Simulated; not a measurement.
# Resistivity from frozen vibrations: Ta(100) with 4 thermally displaced layers, 2x2, part 2 of 2

Wanted: the phonon-limited resistivity of Ta at 80 K by the Landauer route. The measured value for the pure metal at this temperature is 2.62 µΩ cm (CRC Handbook of Chemistry and Physics, 84th ed., 2003, Electrical Resistivity of Pure Metals).

unnamed code; plane-wave DFT, PBE, PAW files; ballistic transport by layer matching (Landauer), zero bias; PAW set soft_1.

So far. Step 2 (With 4 displaced layers): Over the solved energies the transmission per spin lies between 9.12 and 9.59, out of 10.3 channels of the lead on average (up to 10.5).

### Step 3. With 8 displaced layers

Each atom of 8 layers is moved at random, by amounts drawn from a normal law 0.0371 Å wide in each direction from the Debye model (240 K) at 80 K. A fresh draw is used; the growth of the resistance with length is what counts.

System of this step: Ta(100) with 8 thermally displaced layers, 2x2. The cell holds 72 atoms: 72 Ta. Cell: a = 6.605 Å, b = 6.605 Å, c = 29.723 Å, α = 90.0°, β = 90.0°, γ = 90.0°. It derives from Ta. Regions: lead, 40 atoms (40 Ta); scattering region, 32 atoms (32 Ta). The structure is stacked along c, and the current runs across the ab planes.

Contents of input.yaml:

```yaml
crystal:
  lattice:
    - [6.60512, 0.0, 0.0]
    - [0.0, 6.60512, 0.0]
    - [0.0, 0.0, 29.72304]
  atoms:
    - { symbol: Ta, position: [0.0, 0.0, 0.0277777778] }
    - { symbol: Ta, position: [0.0, 0.5, 0.0277777778] }
    - { symbol: Ta, position: [0.5, 0.0, 0.0277777778] }
    - { symbol: Ta, position: [0.5, 0.5, 0.0277777778] }
    - { symbol: Ta, position: [0.25, 0.25, 0.0833333333] }
    - { symbol: Ta, position: [0.25, 0.75, 0.0833333333] }
    - { symbol: Ta, position: [0.75, 0.25, 0.0833333333] }
    - { symbol: Ta, position: [0.75, 0.75, 0.0833333333] }
    - { symbol: Ta, position: [0.0, 0.0, 0.1388888889] }
    - { symbol: Ta, position: [0.0, 0.5, 0.1388888889] }
    - { symbol: Ta, position: [0.5, 0.0, 0.1388888889] }
    - { symbol: Ta, position: [0.5, 0.5, 0.1388888889] }
    - { symbol: Ta, position: [0.25, 0.25, 0.1944444444] }
    - { symbol: Ta, position: [0.25, 0.75, 0.1944444444] }
    - { symbol: Ta, position: [0.75, 0.25, 0.1944444444] }
    - { symbol: Ta, position: [0.75, 0.75, 0.1944444444] }
    - { symbol: Ta, position: [0.0, 0.0, 0.25] }
    - { symbol: Ta, position: [0.0, 0.5, 0.25] }
    - { symbol: Ta, position: [0.5, 0.0, 0.25] }
    - { symbol: Ta, position: [0.5, 0.5, 0.25] }
    - { symbol: Ta, position: [0.2601121369, 0.2573813565, 0.3060013087] }
    - { symbol: Ta, position: [0.2432180024, 0.749975, 0.306374363] }
    - { symbol: Ta, position: [0.7427687415, 0.2522177237, 0.3060917156] }
    - { symbol: Ta, position: [0.753906718, 0.7433538348, 0.3047302278] }
    - { symbol: Ta, position: [0.9975503955, 0.9934341874, 0.3632805883] }
    - { symbol: Ta, position: [0.9972165741, 0.5018464263, 0.360788599] }
    - { symbol: Ta, position: [0.5088876469, 0.007410864, 0.3619010786] }
    - { symbol: Ta, position: [0.4876322368, 0.5002920259, 0.3619638586] }
    - { symbol: Ta, position: [0.2556349913, 0.2465318385, 0.4189392234] }
    - { symbol: Ta, position: [0.2425887432, 0.7462870046, 0.417832935] }
    - { symbol: Ta, position: [0.7502753316, 0.2612389409, 0.4169018027] }
    - { symbol: Ta, position: [0.7464460361, 0.7478808282, 0.4153057029] }
    - { symbol: Ta, position: [0.992828693, 0.0035383459, 0.4729470982] }
    - { symbol: Ta, position: [0.0072660427, 0.4957645818, 0.4743290107] }
    - { symbol: Ta, position: [0.4983869629, 0.0088367695, 0.4716824175] }
    - { symbol: Ta, position: [0.4958719118, 0.5014019843, 0.4735087321] }
    - { symbol: Ta, position: [0.2509037075, 0.2467135696, 0.5261049025] }
    - { symbol: Ta, position: [0.242133609, 0.7528214362, 0.5290122262] }
    - { symbol: Ta, position: [0.7490778545, 0.2439698522, 0.528866705] }
    - { symbol: Ta, position: [0.7428134612, 0.7459977228, 0.5285523604] }
    - { symbol: Ta, position: [0.9873705067, 0.0021685983, 0.5826078649] }
    - { symbol: Ta, position: [0.0006133603, 0.4995751058, 0.5835854264] }
    - { symbol: Ta, position: [0.5038962177, 0.9957434557, 0.5851056945] }
    - { symbol: Ta, position: [0.5040753873, 0.5047356655, 0.5847862438] }
    - { symbol: Ta, position: [0.2544205405, 0.2547376077, 0.6389831752] }
    - { symbol: Ta, position: [0.2419918665, 0.7492420248, 0.6379290894] }
    - { symbol: Ta, position: [0.7420144976, 0.2514506324, 0.638179749] }
    - { symbol: Ta, position: [0.744219959, 0.7441458895, 0.6392236799] }
    - { symbol: Ta, position: [0.0020131381, 0.0074226311, 0.694427089] }
    - { symbol: Ta, position: [0.0058475923, 0.5078705703, 0.695879022] }
    - { symbol: Ta, position: [0.4867241264, 0.0068963019, 0.6948680454] }
    - { symbol: Ta, position: [0.5023785252, 0.5020836089, 0.6949218495] }
    - { symbol: Ta, position: [0.25, 0.25, 0.75] }
    - { symbol: Ta, position: [0.25, 0.75, 0.75] }
    - { symbol: Ta, position: [0.75, 0.25, 0.75] }
    - { symbol: Ta, position: [0.75, 0.75, 0.75] }
    - { symbol: Ta, position: [0.0, 0.0, 0.8055555556] }
    - { symbol: Ta, position: [0.0, 0.5, 0.8055555556] }
    - { symbol: Ta, position: [0.5, 0.0, 0.8055555556] }
    - { symbol: Ta, position: [0.5, 0.5, 0.8055555556] }
    - { symbol: Ta, position: [0.25, 0.25, 0.8611111111] }
    - { symbol: Ta, position: [0.25, 0.75, 0.8611111111] }
    - { symbol: Ta, position: [0.75, 0.25, 0.8611111111] }
    - { symbol: Ta, position: [0.75, 0.75, 0.8611111111] }
    - { symbol: Ta, position: [0.0, 0.0, 0.9166666667] }
    - { symbol: Ta, position: [0.0, 0.5, 0.9166666667] }
    - { symbol: Ta, position: [0.5, 0.0, 0.9166666667] }
    - { symbol: Ta, position: [0.5, 0.5, 0.9166666667] }
    - { symbol: Ta, position: [0.25, 0.25, 0.9722222222] }
    - { symbol: Ta, position: [0.25, 0.75, 0.9722222222] }
    - { symbol: Ta, position: [0.75, 0.25, 0.9722222222] }
    - { symbol: Ta, position: [0.75, 0.75, 0.9722222222] }
kpoints:
  mp_grid: { grid: [4, 4, 1] }
hamiltonian:
  xc: pbe
  pseudopotentials: { kind: paw, paw: { folder: soft_1 } }
scf:
  occupations: { method: fermi_dirac, width: 0.1 }
output:
  transmission: { leads: [[0, 4]], kmesh: [8, 8], e_range: [-0.05, 0.05], de: 0.05 }
  write_potential: true
  write_density: true
  volumetric_format: npy
```

Launch:

```console
$ dft run input.yaml --threads 4 --pin off --max-ram 15360MiB --backend cpu --events-out ev --progress --plain --runs-dir out
```

Numbers of over 12 decimals in the logs are rounded to 6 here.

The log of the run:

```text
[...]
Crystal: 72 atoms, lattice volume = 1296.745 Å³
Basis set: ecut = 420 eV, 25307 PW (Γ)
Bands: 562, of which v1, the nominal top of the filled ones, is band 468 counted from 1 (467 counted from 0)
Symmetry: 1 space group operations
[...]
k-points: 10 of 16 (time reversal used)
[...]
SCF iter   1: F=—  HF=-715201.680921 eV  |F-HF|=—  |Δ(HF+E_count)|=         —  Δρ=4.16e-2  dr2=2.60e1  ethr=3.10e-3  ⟨swp⟩=6.3  Hψ=22151  notcnv=0  defer=10
[...]
SCF iter   7: F=-715193.470183 eV  HF=-715193.470183 eV  |F-HF|=1.16e-9  |Δ(HF+E_count)|=   3.03e-9  Δρ=1.07e-6  dr2=1.15e-8  ethr=1.07e-11  ⟨swp⟩=10.3  Hψ=15002  notcnv=0
SCF 1 converged in 7 iterations: F = -715193.470183 eV  dr2 = 1.15e-8
[...]
transmission: 189 of 1836 steps passed
transmission: 369 of 1836 steps passed
[...]
transmission: 1836 of 1836 steps passed
SCF converged after 7 iterations
Free energy (F): -715193.470183 eV
[...]
Internal energy: -715190.371638 eV  (E = F + TS)
E sigma→0 (E₀):  -715191.920910 eV
Entropy (-TS):   -3.098545 eV (-43.035 meV/atom)
Fermi energy:    18.525960 eV
[...]
--- Band table (eV; the first three rows and the last of 10) ---
  k-point 0: bands = [... 464 lower, 19.1606, 19.1920, 19.1964, 19.2005, 19.2020, 19.2076, 19.2158, 19.2212, ... 90 higher]
  k-point 1: bands = [... 464 lower, 18.8016, 18.8144, 18.8470, 18.8587, 18.8636, 18.8746, 18.9449, 18.9576, ... 90 higher]
  k-point 2: bands = [... 464 lower, 18.3399, 18.3539, 18.4448, 18.4576, 18.5065, 18.5109, 18.6006, 18.6108, ... 90 higher]
  k-point 9: bands = [... 464 lower, 17.8562, 17.8594, 17.8693, 17.8983, 17.9328, 17.9426, 17.9675, 17.9718, ... 90 higher]
--- Transmission ---
  basis      : 377 plane waves across, 54 finite elements along
  points     : 34, standing for a mesh of 8 x 8
[...]
channels       : 1.048438e1 a spin
[...]
junction   : crystal 0 to crystal 0, 0.70 to 28.77 Å
    transmission   : 8.680367e0 a spin
[...]
```

It took 16 min on 4 threads of Intel Xeon Platinum 8559C (Emerald Rapids), shared host; peak memory 8.2 GiB.

Numbers from this step:

```
free energy                                   : -715193.4702 eV
energy at zero smearing                       : -715191.9209 eV
Fermi energy                                  : 18.53 eV
transmission per spin nearest the Fermi level : 8.680
step of the lead's potential                  : 1.1 meV
```

Per spin. Table of transmission, zone mean by energy, zero at the Fermi level:

| energy (eV) | transmission, zone mean |
| --- | --- |
| -0.0500 | 8.77 |
| 0.0000 | 8.68 |
| 0.0500 | 8.33 |

Over the solved energies the transmission per spin lies between 8.33 and 8.77, out of 10.2 channels of the lead on average (up to 10.5).

### Step 4. With 12 displaced layers

Each atom of 12 layers is moved at random, by amounts drawn from a normal law 0.0371 Å wide in each direction from the Debye model (240 K) at 80 K. A fresh draw is used; the growth of the resistance with length is what counts.

System of this step: Ta(100) with 12 thermally displaced layers, 2x2. The cell holds 88 atoms: 88 Ta. Its edges and angles: a = 6.605 Å, b = 6.605 Å, c = 36.328 Å, α = 90.0°, β = 90.0°, γ = 90.0°. It derives from Ta. Regions: lead, 40 atoms (40 Ta); scattering region, 48 atoms (48 Ta). The structure is stacked along c, and the current runs across the ab planes.

Contents of input.yaml:

```yaml
crystal:
  lattice:
    - [6.60512, 0.0, 0.0]
    - [0.0, 6.60512, 0.0]
    - [0.0, 0.0, 36.32816]
  atoms:
    - { symbol: Ta, position: [0.0, 0.0, 0.0227272727] }
    - { symbol: Ta, position: [0.0, 0.5, 0.0227272727] }
    - { symbol: Ta, position: [0.5, 0.0, 0.0227272727] }
    - { symbol: Ta, position: [0.5, 0.5, 0.0227272727] }
    - { symbol: Ta, position: [0.25, 0.25, 0.0681818182] }
    - { symbol: Ta, position: [0.25, 0.75, 0.0681818182] }
    - { symbol: Ta, position: [0.75, 0.25, 0.0681818182] }
    - { symbol: Ta, position: [0.75, 0.75, 0.0681818182] }
    - { symbol: Ta, position: [0.0, 0.0, 0.1136363636] }
    - { symbol: Ta, position: [0.0, 0.5, 0.1136363636] }
    - { symbol: Ta, position: [0.5, 0.0, 0.1136363636] }
    - { symbol: Ta, position: [0.5, 0.5, 0.1136363636] }
    - { symbol: Ta, position: [0.25, 0.25, 0.1590909091] }
    - { symbol: Ta, position: [0.25, 0.75, 0.1590909091] }
    - { symbol: Ta, position: [0.75, 0.25, 0.1590909091] }
    - { symbol: Ta, position: [0.75, 0.75, 0.1590909091] }
    - { symbol: Ta, position: [0.0, 0.0, 0.2045454545] }
    - { symbol: Ta, position: [0.0, 0.5, 0.2045454545] }
    - { symbol: Ta, position: [0.5, 0.0, 0.2045454545] }
    - { symbol: Ta, position: [0.5, 0.5, 0.2045454545] }
    - { symbol: Ta, position: [0.2517927941, 0.2479855072, 0.2480593791] }
    - { symbol: Ta, position: [0.2493886882, 0.7454888493, 0.2511023079] }
    - { symbol: Ta, position: [0.7483792241, 0.2504685268, 0.2491329762] }
    - { symbol: Ta, position: [0.7471340007, 0.7499352677, 0.248484173] }
    - { symbol: Ta, position: [0.0016876722, 0.9994046423, 0.2942445171] }
    - { symbol: Ta, position: [0.9865393042, 0.5028796364, 0.2951508606] }
    - { symbol: Ta, position: [0.4970251921, 0.9986745217, 0.2973082611] }
    - { symbol: Ta, position: [0.4997204793, 0.5004861728, 0.293936986] }
    - { symbol: Ta, position: [0.2592461122, 0.2551496362, 0.3419978991] }
    - { symbol: Ta, position: [0.2502675754, 0.7551449596, 0.3412876426] }
    - { symbol: Ta, position: [0.7534416807, 0.2491457781, 0.3394049867] }
    - { symbol: Ta, position: [0.7557747084, 0.7391395437, 0.3406642353] }
    - { symbol: Ta, position: [0.9988520652, 0.9941466805, 0.3869893292] }
    - { symbol: Ta, position: [0.9988755983, 0.4975479647, 0.3868941354] }
    - { symbol: Ta, position: [0.4973250781, 0.0077960056, 0.3867222967] }
    - { symbol: Ta, position: [0.4973376847, 0.4890873151, 0.3850290728] }
    - { symbol: Ta, position: [0.256100116, 0.2497159717, 0.4315292524] }
    - { symbol: Ta, position: [0.2592231703, 0.7428008028, 0.4312205174] }
    - { symbol: Ta, position: [0.7473474807, 0.2532909681, 0.4311410434] }
    - { symbol: Ta, position: [0.7465570353, 0.7409906881, 0.4325624837] }
    - { symbol: Ta, position: [0.0045246635, 0.9973262136, 0.4774394159] }
    - { symbol: Ta, position: [0.9927446928, 0.4973518279, 0.4786789277] }
    - { symbol: Ta, position: [0.5007618235, 0.0129675065, 0.4764693962] }
    - { symbol: Ta, position: [0.5032569948, 0.4989026735, 0.477850145] }
    - { symbol: Ta, position: [0.2499595244, 0.246850132, 0.5218418689] }
    - { symbol: Ta, position: [0.267208916, 0.7495658811, 0.5206692683] }
    - { symbol: Ta, position: [0.7463595631, 0.2538056715, 0.5222170136] }
    - { symbol: Ta, position: [0.7576358525, 0.7556262169, 0.522571811] }
    - { symbol: Ta, position: [0.9973495671, 0.9943602971, 0.5674675016] }
    - { symbol: Ta, position: [0.9917316074, 0.5067599825, 0.5698051301] }
    - { symbol: Ta, position: [0.4929496035, 0.9933675018, 0.5663770499] }
    - { symbol: Ta, position: [0.4945901214, 0.4825648896, 0.5670161213] }
    - { symbol: Ta, position: [0.2572792697, 0.2480598244, 0.6145084678] }
    - { symbol: Ta, position: [0.247255536, 0.7598821959, 0.6138396658] }
    - { symbol: Ta, position: [0.7478559144, 0.2643261332, 0.6133052398] }
    - { symbol: Ta, position: [0.7431455714, 0.7511332716, 0.6135967324] }
    - { symbol: Ta, position: [0.0059850195, 0.9948270937, 0.6599121236] }
    - { symbol: Ta, position: [0.0047862691, 0.4962524342, 0.6592574998] }
    - { symbol: Ta, position: [0.495337192, 0.0131664483, 0.6583723339] }
    - { symbol: Ta, position: [0.4974570037, 0.4940177113, 0.658737692] }
    - { symbol: Ta, position: [0.2499670193, 0.2543094131, 0.7039224523] }
    - { symbol: Ta, position: [0.2489572961, 0.7420495908, 0.7037010897] }
    - { symbol: Ta, position: [0.7654676753, 0.2558442439, 0.7037480105] }
    - { symbol: Ta, position: [0.7424935156, 0.7445242916, 0.704523319] }
    - { symbol: Ta, position: [0.0001949186, 0.9958220856, 0.7486870494] }
    - { symbol: Ta, position: [0.0079834634, 0.5025352002, 0.7496177529] }
    - { symbol: Ta, position: [0.4987614825, 0.9970278748, 0.7470037624] }
    - { symbol: Ta, position: [0.5006491816, 0.4939912955, 0.7489767596] }
    - { symbol: Ta, position: [0.25, 0.25, 0.7954545455] }
    - { symbol: Ta, position: [0.25, 0.75, 0.7954545455] }
    - { symbol: Ta, position: [0.75, 0.25, 0.7954545455] }
    - { symbol: Ta, position: [0.75, 0.75, 0.7954545455] }
    - { symbol: Ta, position: [0.0, 0.0, 0.8409090909] }
    - { symbol: Ta, position: [0.0, 0.5, 0.8409090909] }
    - { symbol: Ta, position: [0.5, 0.0, 0.8409090909] }
    - { symbol: Ta, position: [0.5, 0.5, 0.8409090909] }
    - { symbol: Ta, position: [0.25, 0.25, 0.8863636364] }
    - { symbol: Ta, position: [0.25, 0.75, 0.8863636364] }
    - { symbol: Ta, position: [0.75, 0.25, 0.8863636364] }
    - { symbol: Ta, position: [0.75, 0.75, 0.8863636364] }
    - { symbol: Ta, position: [0.0, 0.0, 0.9318181818] }
    - { symbol: Ta, position: [0.0, 0.5, 0.9318181818] }
    - { symbol: Ta, position: [0.5, 0.0, 0.9318181818] }
    - { symbol: Ta, position: [0.5, 0.5, 0.9318181818] }
    - { symbol: Ta, position: [0.25, 0.25, 0.9772727273] }
    - { symbol: Ta, position: [0.25, 0.75, 0.9772727273] }
    - { symbol: Ta, position: [0.75, 0.25, 0.9772727273] }
    - { symbol: Ta, position: [0.75, 0.75, 0.9772727273] }
kpoints:
  mp_grid: { grid: [4, 4, 1] }
hamiltonian:
  xc: pbe
  pseudopotentials: { kind: paw, paw: { folder: soft_1 } }
scf:
  occupations: { method: fermi_dirac, width: 0.1 }
output:
  transmission: { leads: [[0, 4]], kmesh: [8, 8], e_range: [-0.05, 0.05], de: 0.05 }
  write_potential: true
  write_density: true
  volumetric_format: npy
```

The log of the run:

```text
[...]
Crystal: 88 atoms, lattice volume = 1584.911 Å³
Basis set: ecut = 420 eV, 30897 PW (Γ)
Bands: 687, of which v1, the nominal top of the filled ones, is band 572 counted from 1 (571 counted from 0)
Symmetry: 1 space group operations
[...]
k-points: 10 of 16 (time reversal used)
[...]
SCF iter   1: F=—  HF=-874135.084380 eV  |F-HF|=—  |Δ(HF+E_count)|=         —  Δρ=4.17e-2  dr2=3.29e1  ethr=3.10e-3  ⟨swp⟩=5.9  Hψ=27180  notcnv=0  defer=22
[...]
SCF iter   7: F=-874124.926931 eV  HF=-874124.926931 eV  |F-HF|=6.98e-10  |Δ(HF+E_count)|=   2.60e-8  Δρ=1.07e-6  dr2=1.30e-8  ethr=8.74e-12  ⟨swp⟩=10.5  Hψ=18780  notcnv=0
SCF 1 converged in 7 iterations: F = -874124.926931 eV  dr2 = 1.30e-8
[...]
transmission: 228 of 2278 steps passed
transmission: 456 of 2278 steps passed
[...]
transmission: 2278 of 2278 steps passed
SCF converged after 7 iterations
Free energy (F): -874124.926931 eV
[...]
Internal energy: -874121.190598 eV  (E = F + TS)
E sigma→0 (E₀):  -874123.058765 eV
Entropy (-TS):   -3.736333 eV (-42.458 meV/atom)
Fermi energy:    18.528438 eV
[...]
--- Band table (eV; the first three rows and the last of 10) ---
  k-point 0: bands = [... 568 lower, 19.2151, 19.2206, 19.2265, 19.2296, 19.2299, 19.2351, 19.2392, 19.2437, ... 111 higher]
  k-point 1: bands = [... 568 lower, 18.8435, 18.8572, 18.8736, 18.8854, 18.8956, 18.9001, 18.9101, 18.9265, ... 111 higher]
  k-point 2: bands = [... 568 lower, 18.3227, 18.3427, 18.3660, 18.3830, 18.4053, 18.4281, 18.5544, 18.5669, ... 111 higher]
  k-point 9: bands = [... 568 lower, 17.8288, 17.8343, 17.8472, 17.8506, 17.8682, 17.8768, 17.8821, 17.8902, ... 111 higher]
--- Transmission ---
  basis      : 377 plane waves across, 67 finite elements along
  points     : 34, standing for a mesh of 8 x 8
[...]
channels       : 1.048438e1 a spin
[...]
junction   : crystal 0 to crystal 0, 0.70 to 35.37 Å
    transmission   : 7.971099e0 a spin
[...]
```

Elapsed: 22 min, on 4 threads; peak memory 8.6 GiB.

Numbers from this step:

```yaml
free_energy: -874124.9269 eV
energy_at_zero_smearing: -874123.0588 eV
transmission_per_spin_nearest_the_fermi_level: 7.971
step_of_the_lead_s_potential: 2.4 meV
```

Per spin. Table of transmission, zone mean by energy, zero at the Fermi level:

| energy (eV) | transmission, zone mean |
| --- | --- |
| -0.0500 | 8.12 |
| 0.0000 | 7.97 |
| 0.0500 | 7.73 |

Over the solved energies the transmission per spin lies between 7.73 and 8.12, out of 10.2 channels of the lead on average (up to 10.5).

### Step 5. The fit

This step: plane-wave DFT, PBE, PAW files; ballistic transport by layer matching (Landauer), zero bias; resistivity from the slope of the area resistance; PAW set soft_1.

Numbers from this step:

```yaml
resistivity: 8.097 µΩ cm
intercept: -0.002691 fΩ m²
scatter_about_the_fit: 2.45e-4 fΩ m²
```

Resistance, by row:

| run | length (Å) | T | channels N | RA (fΩ m²) |
| --- | --- | --- | --- | --- |
| n4 | 6.605 | 9.384 | 10.26 | 0.05097 |
| n8 | 13.21 | 8.594 | 10.21 | 0.1039 |
| n12 | 19.82 | 7.939 | 10.21 | 0.1579 |

Table of area resistance by length of the displaced region:

| length of the displaced region (Å) | area resistance (fΩ m²) |
| --- | --- |
| 6.61 | 0.0510 |
| 13.21 | 0.104 |
| 19.82 | 0.158 |

The area resistance goes from 0.051 to 0.16 fΩ m² between 6.6 and 19.8 Å, a slope of 8.1 µΩ cm.

By hand from the end points: (0.1579 − 0.05097) fΩ m² / (19.82 − 6.61) Å = 8.1 µΩ cm, since 1 fΩ m² per Å is 1000 µΩ cm.

### Step 6. Summary of results

* resistivity from the slope: 8.10 µΩ cm
* area resistance over 6.61 Å: 0.0510 fΩ m²
* area resistance over 13.2 Å: 0.104 fΩ m²
* area resistance over 19.8 Å: 0.158 fΩ m²

The slope gives 8.1 µΩ cm. The points scatter by 2.4e-4 fΩ m² about the line, with one random draw a length in a 2x2 cell, so the slope is a rough value. The mean square of the displacements drawn is 0.78, 0.99 and 1.2 of the nominal one at the three lengths; with each resistance scaled back by that, the slope is 5.2 µΩ cm, the value used below. Read with a model of isotropic scattering on a spherical Fermi surface and the lead's 1.8×10¹⁵ S/m², this slope means a mean free path near 90 Å; over these lengths the model's slope is 1.14 times its bulk resistivity, which would be 4.6 µΩ cm. This far under the Debye temperature the model doesn't describe a real metal: frozen displacements count zero-point motion as scattering and turn electrons through all angles, while in the metal the short-wave phonons freeze out. The measured value is 2.62 µΩ cm (CRC Handbook of Chemistry and Physics, 84th ed., 2003, Electrical Resistivity of Pure Metals); the scaled slope is 2.0 times that and the corrected value 1.7: clearly high. Spin-orbit coupling is left out, which matters for Ta.

[Logs are printed without paths, hosts, clocks, repeated set-up lines and the standing remarks that a program may print on its own settings, such as how far it seeks lower states.]

[Hosts, paths, dates, database ids (printed as entryN), source tags and the programs' standing remarks are cut or masked in the printed files.]
